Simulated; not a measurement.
# NiTe2 monolayer (2H): heat capacity C_V against temperature, fitted and tested on a withheld row

System: NiTe2 monolayer (2H), 1 Ni and 2 Te in the cell. Cell as run: a = 3.627, b = 3.627, c = 31.000 Å, angles 90.0, 90.0, 120.0°, 3 atoms. From the study “NiTe2 monolayer (2H): phonons and vibrational spectra”.

Method: DFT PBEsol, scalar-relativistic, plane waves, PAW; PAW set soft_1. Settings shared by all rows: cutoff 420 eV, 20×20×1 k-mesh, 4×4×1 q-mesh, Methfessel-Paxton occupations, smearing width 0.2 eV, PAW set soft 1. This run has no spin polarisation, although Ni can carry a moment. Values taken over the cell's volume include its vacuum. The program's warnings: symmetry narrowed by fft grid. The phonon runs are without spin polarisation, although Ni often carries a moment. In a sheet or slab the interpolated bending branch near Γ is rough, since the rotational sum rule isn't imposed. Spin-orbit coupling is left out, which can matter for the heavy elements here. The starting cell was built on a prototype and not taken from a measurement. These are harmonic frequencies at zero temperature: anharmonic shifts, linewidths and thermal expansion are left out.

Harmonic thermodynamic functions per atom, from the density of states. Interpolated from a 4×4×1 q mesh.

The table, with one value held back:

```csv
temperature (K),heat capacity C_V (J/mol-atom/K)
0,0.00
100,18.91
200,23.06
300,?
400,24.43
500,24.60
600,24.70
700,24.76
800,24.80
900,24.82
1000,24.84
```

Q: Fit the rows given and predict the heat capacity C_V at temperature = 300 K.

**Law.** At high temperature the harmonic heat capacity approaches 3R as C_V = 3R (1 − Θ²/20T² + b/T⁴), a parabola in 1/T², with Θ the second-moment Debye temperature. Only rows above 0.85 × 3R are used. In symbols, C_V = c0 + c1 w + c2 w², w = 10⁴/T², with heat capacity C_V in J/mol-atom/K.

**Fit.** Least squares on 8 rows gives c0 = 24.9211, c1 = -8.0286 and c2 = 2.3368.

```csv
temperature (K),w,computed,fit,computed − fit
200,0.25,23.06,23.060,0.000
400,0.0625,24.43,24.428,0.002
500,0.04,24.60,24.604,-0.004
600,0.027778,24.70,24.700,0.000
700,0.020408,24.76,24.758,0.002
800,0.015625,24.80,24.796,0.004
900,0.012346,24.82,24.822,-0.002
1000,0.01,24.84,24.841,-0.001
```

The intercept, 24.92, stands against 3R = 24.94 J/(mol K). From the linear term, Θ = √(−20 × 10⁴ c1 / c0) = 254 K.

**Prediction.** At temperature = 300 K, w = 0.11111, so the law predicts 24.058 J/mol-atom/K. The computed value is 24.06 J/mol-atom/K, within one unit of its last digit of the prediction. The row lies between fitted rows, so this is an interpolation. The miss is of the size of the rounding of the printed values.

The run (DFPT phonons, PBEsol, NiTe2, 3 atoms, k-mesh 20×20×1, cutoff 420 eV, q-mesh 4×4×1) took 33 min on 4 threads of Arm Neoverse V1, shared host.

[Logs are printed without paths, hosts, clocks, repeated set-up lines and the standing remarks that a program may print on its own settings, such as how far it seeks lower states.]

[Hosts, paths, dates, database ids (printed as entryN), source tags and the programs' standing remarks are cut or masked in the printed files.]
